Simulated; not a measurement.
# GeCl2 (model cell, started as fluorite): following an unstable mode, part 3 of 3

Aim: this structure of GeCl2 (model cell, started as fluorite) is to be tested for unstable modes, and one is followed downhill.

DFT PBEsol, scalar-relativistic, plane waves, PAW.

So far. Step 5 (Energy along the mode, all amplitudes (two of the runs …): The lowest of the steps tried is at 0.32 Å, 17.0 meV/atom below the parent; the bottom of the well need not coincide with a step. Step 7 (The new phase in its own primitive cell): The largest force component left is 0.28 meV/Å and the pressure is 0.000 GPa, within the tolerances set. The cell now holds 26.21 Å³/atom. The relaxed cell has a, b, c = 6.785, 7.105, 6.525 Å (conventional setting).

The structure was built from a prototype and need not be the compound's stable phase.

**8. Modes of the new phase, k-mesh 4×4×4**

A relaxed structure may still be a saddle point, so its zone-centre modes are computed. The response to a homogeneous field gives the Born charges and the dielectric tensor, and its change with displacement the Raman tensors.

input.yaml

```yaml
crystal:
  lattice:
    - [3.3925195596, -3.5524600772, 0.0]
    - [3.3925195596, 3.5524600772, 0.0]
    - [0.0, 0.0, 6.5248208627]
  atoms:
    - { symbol: Ge, position: [0.1529740968, 0.8470259032, 0.25] }
    - { symbol: Ge, position: [0.8470259032, 0.1529740968, 0.75] }
    - { symbol: Cl, position: [0.2365247322, 0.2365247322, 0.5] }
    - { symbol: Cl, position: [0.7634752678, 0.7634752678, 0.0] }
    - { symbol: Cl, position: [0.2365247322, 0.2365247322, 0.0] }
    - { symbol: Cl, position: [0.7634752678, 0.7634752678, 0.5] }
kpoints:
  mp_grid: { grid: [4, 4, 4] }
hamiltonian:
  xc: pbesol
scf:
  occupations: { method: fixed }
output:
  eigenvalues: true
phonons:
  method: dfpt
  dielectric: true
  rigid_motions: translations
  raman: true
```

Launch:

```sh
$ dft run input.yaml --threads 4 --pin off --max-ram 7168MiB --backend cpu --events-out ev --progress --plain --runs-dir out
```

Numbers of over 12 decimals in the logs are rounded to 6 here.

Output:

```text
[...]
Crystal: 6 atoms, lattice volume = 157.272 Å³
Basis set: ecut = 420 eV, 3085 PW (Γ), exchange–correlation on 72×72×96 points (8 copies of the dense FFT grid, shifted against one another)
Bands: 34, of which v1, the nominal top of the filled ones, is band 28 counted from 1 (27 counted from 0)
Symmetry: 8 space group operations
k-points: 36 of 64 (irreducible under 1 space group operation, time reversal used)
[...]
SCF iter   1: F=—  HF=-12754.380132 eV  |F-HF|=—  |Δ(HF+E_count)|=         —  Δρ=4.78e-3  dr2=5.56e-2  ethr=1.77e-3  ⟨swp⟩=5.0  Hψ=4598  notcnv=0  defer=142
[...]
SCF iter  10: F=-12754.366006 eV  HF=-12754.366006 eV  |F-HF|=2.36e-11  |Δ(HF+E_count)|=  6.75e-10  Δρ=6.86e-8  dr2=1.47e-11  ethr=1.00e-12  ⟨swp⟩=11.8  Hψ=7001  notcnv=0
SCF 1 converged in 10 iterations: F = -12754.366006 eV  dr2 = 1.47e-11
[...]
NSCF: frozen V_eff on 2 k-points
DFPT response loops at Γ: preconditioner auto → Resta (q_TF=auto, 2.297 Å⁻¹)  ε∞=4.8 (no band partly filled); β = 1.00, the filter's whole step (`scf.mixing.beta` (0.50) is not read by the response loops at its default; to damp them type it under 1.00, their step now; it binds the ground state too); Broyden in place of MSR1
── the response to a field inside a basis, on 8×8×6 k-points: an SCF that follows is theirs, and a resumed run solves both again ──
Bands: 29, of which v1, the nominal top of the filled ones, is band 28 counted from 1 (27 counted from 0)
k-points: 60 of 384
[...]
Eigensolver: Dense (60 Hₖ)
SCF iter   1: F=—  HF=-12754.323722 eV  |F-HF|=—  |Δ(HF+E_count)|=         —  Δρ=2.71e-4  dr2=2.36e-5  ethr=1.00e-1
[...]
SCF iter   7: F=-12754.323755 eV  HF=-12754.323755 eV  |F-HF|=1.84e-10  |Δ(HF+E_count)|=   1.33e-9  Δρ=1.08e-7  dr2=4.07e-11  ethr=1.00e-12
SCF 1 converged in 7 iterations: F = -12754.323755 eV  dr2 = 4.07e-11
[...]
SCF converged after 10 iterations
Free energy (F): -12754.366006 eV
[...]
Internal energy: -12754.366006 eV  (E = F + TS)
E sigma→0 (E₀):  -12754.366006 eV
Fermi energy:    2.730690 eV
[...]
--- Band table (eV; the first three rows and the last of 36) ---
  k-point 0: bands = [... 24 lower, 1.9489, 2.0682, 2.1952, 2.2927, 5.3077, 6.1880, 6.6588, 6.7548, ... 2 higher]
  k-point 1: bands = [... 24 lower, 1.8331, 1.8510, 1.8546, 2.1465, 5.6396, 6.4413, 6.5793, 6.6666, ... 2 higher]
  k-point 2: bands = [... 24 lower, 1.6290, 1.6290, 1.9007, 1.9007, 6.1803, 6.1803, 6.6558, 6.6558, ... 2 higher]
  k-point 35: bands = [... 24 lower, 1.9499, 1.9499, 2.5070, 2.5070, 6.6829, 6.6829, 7.7808, 7.7808, ... 2 higher]
--- Phonons (Γ-DFPT): 6 representative perturbations + reference, on 36 of 64 k-points (Σ response iterations 22) ---
  k mesh reduced under 1 symmetry operation, with k and −k counted as one. Each operation leaves every solved perturbation unchanged. A smaller set is not considered because the run solves the response to a homogeneous field
  ASR residual: 8.546e-5 → 0.000e0 eV/Å²; symmetrization residual: 2.845e-5 eV/Å²
  ASR residual per site (eV/Å²): 4.54e-5 4.54e-5 8.55e-5 8.55e-5 8.55e-5 8.55e-5
  Γ frequencies (cm⁻¹): -58.90 -3.59 0.00 0.00 0.00 35.76 49.49 109.42 109.76 126.46 145.27 146.58 178.03 189.78 191.76 226.58 234.48 263.65
  ε∞ (high-frequency dielectric tensor):
        4.223391     0.000000    -0.000000
        0.000000     3.733726    -0.000000
       -0.000000    -0.000000     5.232759
  softest optical mode at Γ: -58.90 cm⁻¹; the repairs (sum rule, projections) moved no ω² at Γ by more than (2.21 cm⁻¹)²
  Born effective charges Z* (e; rows j = field, columns β = displacement):
    site 0:
         2.80182   -0.00000   -0.00000
        -0.00000    1.91621   -0.00000
        -0.00000   -0.00000    4.11367
    site 1:
         2.80182   -0.00000   -0.00000
        -0.00000    1.91621   -0.00000
        -0.00000   -0.00000    4.11367
    site 2:
        -1.40091    0.00000    0.00000
         0.00000   -0.95811   -0.42486
         0.00000   -1.03641   -2.05683
    site 3:
        -1.40091   -0.00000    0.00000
         0.00000   -0.95811    0.42486
         0.00000    1.03641   -2.05683
    site 4:
        -1.40091   -0.00000    0.00000
         0.00000   -0.95811    0.42486
         0.00000    1.03641   -2.05683
    site 5:
        -1.40091    0.00000    0.00000
         0.00000   -0.95811   -0.42486
         0.00000   -1.03641   -2.05683
  Z* charge neutrality: 4.444e-3 e pre-enforcement
  solved inside a basis spanned on kpoints, on 8×8×6 k-points: ε∞ is read to err by 1.7e-2, Z* by 1.6e-2 e (field_mesh: kpoints solves on kpoints); Z* is corrected for what the basis lacks
  Raman tensors (in the event stream and the table raman_tensors.tsv): an entry may err by 1.1e-1 Å², one of the second-order susceptibility by 2.0e-18 pm/V (basis, points and sum rule); their sum over the sites missed zero by 3.553e-15 Å² ahead of its enforcement
  optical modes at Γ without the LO–TO term, one row a degenerate level:
      ω (cm⁻¹)  modes    IR ((D/Å)²/amu)  static Raman (Å⁴/amu)  depolarisation
        -58.90      1             0.0000                 8.7730           0.750
         -3.59      1             0.0912                 0.0000               —
         35.76      1             0.0000                30.1777           0.750
         49.49      1            24.4686                 0.0000               —
        109.42      1             0.0000                47.4743           0.291
        109.76      1             0.0000                80.0010           0.750
        126.46      1             0.0000                 0.0000               —
        145.27      1             0.0000                12.0314           0.750
        146.58      1             2.0420                 0.0000               —
        178.03      1             0.0000                16.6147           0.750
        189.78      1             0.0000                24.6979           0.750
        191.76      1            10.0961                 0.0000               —
        226.58      1             0.0000               404.3499           0.047
        234.48      1             0.0000                13.7969           0.750
        263.65      1             3.1503                 0.0000               —
  optical modes at Γ + LO–TO along q̂ = [1.0000, 0.0000, 0.0000]:
      ω (cm⁻¹)  modes    IR ((D/Å)²/amu)  static Raman (Å⁴/amu)  depolarisation
        -58.90      1             0.0000                 8.7730           0.750
         -3.59      1             0.0912                 0.0000               —
         35.76      1             0.0000                30.1777           0.750
         49.49      1            24.4686                 0.0000               —
        109.42      1             0.0000                47.4743           0.291
        109.76      1             0.0000                80.0010           0.750
        126.46      1             0.0000                 0.0000               —
        145.27      1             0.0000                12.0314           0.750
        146.58      1             2.0420                 0.0000               —
        178.03      1             0.0000                16.6147           0.750
        189.78      1             0.0000                24.6979           0.750
        226.58      1             0.0000               404.3499           0.047
        234.48      1             0.0000                13.7969           0.750
        263.04      1            10.0961                 0.0000               —
        263.65      1             3.1503                 0.0000               —
  optical modes at Γ + LO–TO along q̂ = [0.0000, 1.0000, 0.0000]:
      ω (cm⁻¹)  modes    IR ((D/Å)²/amu)  static Raman (Å⁴/amu)  depolarisation
        -58.90      1             0.0000                 8.7730           0.750
         -3.59      1             0.0912                 0.0000               —
         35.76      1             0.0000                30.1777           0.750
         49.49      1            24.4686                 0.0000               —
        109.42      1             0.0000                47.4743           0.291
        109.76      1             0.0000                80.0010           0.750
        126.46      1             0.0000                 0.0000               —
        145.27      1             0.0000                12.0314           0.750
        165.29      1             1.2274                 0.0000               —
        178.03      1             0.0000                16.6147           0.750
        189.78      1             0.0000                24.6979           0.750
        191.76      1            10.0961                 0.0000               —
        226.58      1             0.0000               404.3499           0.047
        234.48      1             0.0000                13.7969           0.750
        287.29      1             3.9649                 0.0000               —
  optical modes at Γ + LO–TO along q̂ = [0.0000, 0.0000, 1.0000]:
      ω (cm⁻¹)  modes    IR ((D/Å)²/amu)  static Raman (Å⁴/amu)  depolarisation
        -58.90      1             0.0000                 8.7730           0.750
         -2.02      1             0.0001                 0.0000               —
         35.76      1             0.0000                30.1777           0.750
        109.42      1             0.0000                47.4743           0.291
        109.76      1             0.0000                80.0010           0.750
        126.46      1             0.0000                 0.0000               —
        145.27      1             0.0000                12.0314           0.750
        146.58      1             2.0420                 0.0000               —
        178.03      1             0.0000                16.6147           0.750
        189.78      1             0.0000                24.6979           0.750
        191.76      1            10.0961                 0.0000               —
        226.58      1             0.0000               404.3499           0.047
        234.48      1             0.0000                13.7969           0.750
        257.08      1            24.5597                 0.0000               —
        263.65      1             3.1503                 0.0000               —
```

Run time: 7.3 min. Hardware: 4 threads of Arm Neoverse V2, shared host; peak memory 2.1 GiB.

This step gave:

```
sum-rule residual before enforcement                    : 8.55e-5 eV/Å²
miss of the charge sum rule                             : 0.004444 e
estimated error of the dielectric tensor                : 0.01741
estimated error of the Born charges                     : 0.01593 e
point group                                             : mmm
highest optical mode at the zone centre (no LO-TO term) : 263.6 cm⁻¹
lowest optical zone-centre mode                         : -58.9 cm⁻¹
mean high-frequency dielectric constant                 : 4.397
largest Born charge (third of the trace)                : 2.944 e
top of the zone-centre spectrum with the field          : 287.3 cm⁻¹
```

Without the LO-TO term. Patterns of degenerate modes are one choice out of their space. The modes at Γ (shares of kinetic energy by element, %) (negative means imaginary):

```csv
mode,frequency (cm⁻¹),symmetry,Ge %,Cl %
1,-58.9,B2g,0,100
2,-3.6,B1u,4,96
3,0.0,acoustic,51,49
4,0.0,acoustic,51,49
5,0.0,acoustic,51,49
6,35.8,B1g,100,0
7,49.5,B1u,46,54
8,109.4,Ag,91,9
9,109.8,B1g,0,100
10,126.5,Au,0,100
11,145.3,B3g,65,35
12,146.6,B2u,34,66
13,178.0,B1g,0,100
14,189.8,B2g,0,100
15,191.8,B3u,49,51
16,226.6,Ag,9,91
17,234.5,B3g,35,65
18,263.6,B2u,15,85
```

Displacements in mode 1 (-58.9 cm⁻¹), the largest set to 1:
```
Ge1  0.00  0.00  0.00
Ge2  0.00  0.00  0.00
Cl3  0.00  0.60 -1.00
Cl4  0.00  0.60  1.00
Cl5  0.00 -0.60 -1.00
Cl6  0.00 -0.60  1.00
```

Displacements in mode 12 (146.6 cm⁻¹), the largest set to 1:
```
Ge1  0.00  0.98  0.00
Ge2  0.00  0.98  0.00
Cl3  0.00 -1.00  0.94
Cl4  0.00 -1.00 -0.94
Cl5  0.00 -1.00 -0.94
Cl6  0.00 -1.00  0.94
```

Optical modes at the zone centre, without and with the macroscopic field of the longitudinal modes; each column is sorted by frequency, so a row need not hold one and the same mode. Modes with and without the field, by row:

```csv
rank among optical modes,no field (cm⁻¹),"q along (1, 0, 0) (cm⁻¹)","q along (0, 1, 0) (cm⁻¹)","q along (0, 0, 1) (cm⁻¹)"
1,-58.9,-58.9,-58.9,-58.9
2,-3.6,-3.6,-3.6,-2
3,35.8,35.8,35.8,35.8
4,49.5,49.5,49.5,109.4
5,109.4,109.4,109.4,109.8
6,109.8,109.8,109.8,126.5
7,126.5,126.5,126.5,145.3
8,145.3,145.3,145.3,146.6
9,146.6,146.6,165.3,178
10,178,178,178,189.8
11,189.8,189.8,189.8,191.8
12,191.8,226.6,191.8,226.6
13,226.6,234.5,226.6,234.5
14,234.5,263,234.5,257.1
15,263.6,263.6,287.3,263.6
```

Born charge (rows field, columns displacement) (e), principal values of the symmetric part by kind of site:

```csv
atom,atoms with these values,low,middle,high,mean
Ge1,2,1.92,2.80,4.11,2.94
Cl3,4,-2.42,-1.40,-0.59,-1.47
```

In full for Cl3:

```
-1.40  0.00  0.00
 0.00 -0.96 -0.42
 0.00 -1.04 -2.06
```

High-frequency dielectric tensor:

```
4.22 0.00 0.00
0.00 3.73 0.00
0.00 0.00 5.23
```

Transverse modes; imaginary modes are left out. Infrared lines, with heights relative to the strongest:

```csv
position (cm⁻¹),relative intensity
36,0.0
50,100
109,0.0
110,0.0
126,0.0
145,0.0
147,8.3
178,0.0
190,0.0
192,41
227,0.0
234,0.0
264,13
```

Activity x (w_L - w)^4 (n + 1)/w, 532 nm, 300 K; imaginary modes are left out; modes without the macroscopic field alone. Raman lines, with heights relative to the strongest:

```csv
position (cm⁻¹),relative intensity
36,100
50,0.0
109,20
110,33
126,0.0
145,3.0
147,0.0
178,3.0
190,3.9
192,0.0
227,48
234,1.6
264,0.0
```

Before it was imposed, the acoustic sum rule was missed by 8.5e-5 eV/Å² and the charge sum rule by 0.0044 e. Small misses are needed for a sound result but don't prove that mesh and cutoff are converged. The lowest optical mode is imaginary, 58.9i cm⁻¹, so the energy falls along it.

**9. Summary of results**

| Property | Result |
| --- | --- |
| unstable mode of the parent | q = (0, -0.5, -0.5), 78i cm⁻¹ |
| depth at the lowest point sampled | 17.0 meV/atom |
| largest atomic shift at that point | 0.32 Å |
| space group reached (within 0.01 Å) | Cmcm |
| energy gained over the parent (first relaxation, on the mesh of the frozen mode) | 46.2 meV/atom |
| volume per atom, phase reached | 26.2 Å³ |
| gap on the k-mesh, phase reached | 2.58 eV |
| lowest optical zone-centre mode, phase reached | -58.9 cm⁻¹ |
| highest optical mode at the zone centre (no LO-TO term), phase reached | 264 cm⁻¹ |

What this shows: Along this mode the structure falls into Cmcm, 46.2 meV/atom below the parent. At the parent's cell the well is 17.03 meV/atom deep on the steps tried, with its lowest point at a shift of 0.32 Å. Relaxing atoms and cell changes the gain by +29.17 meV/atom against the lowest step (energies at zero smearing). Most of the total comes from this relaxation. The new phase still has an imaginary mode at the zone centre of its cell, so it is a saddle point on the way to a lower structure. Of the 6 patterns followed to their end from this parent, this one ends 71.7 meV/atom above the lowest, P4_12_12. Each path keeps the symmetry of its pattern, so a lower phase may lie along a pattern not tried. The program warns that the interpolation holds no quadrupole term, so branches close to Γ can be off in this crystal. The starting cell was built on a prototype and not taken from a measurement, so the phase need not exist.

[Logs are printed without paths, hosts, clocks, repeated set-up lines and the standing remarks that a program may print on its own settings, such as how far it seeks lower states.]

[Hosts, paths, dates, database ids (printed as entryN), source tags and the programs' standing remarks are cut or masked in the printed files.]
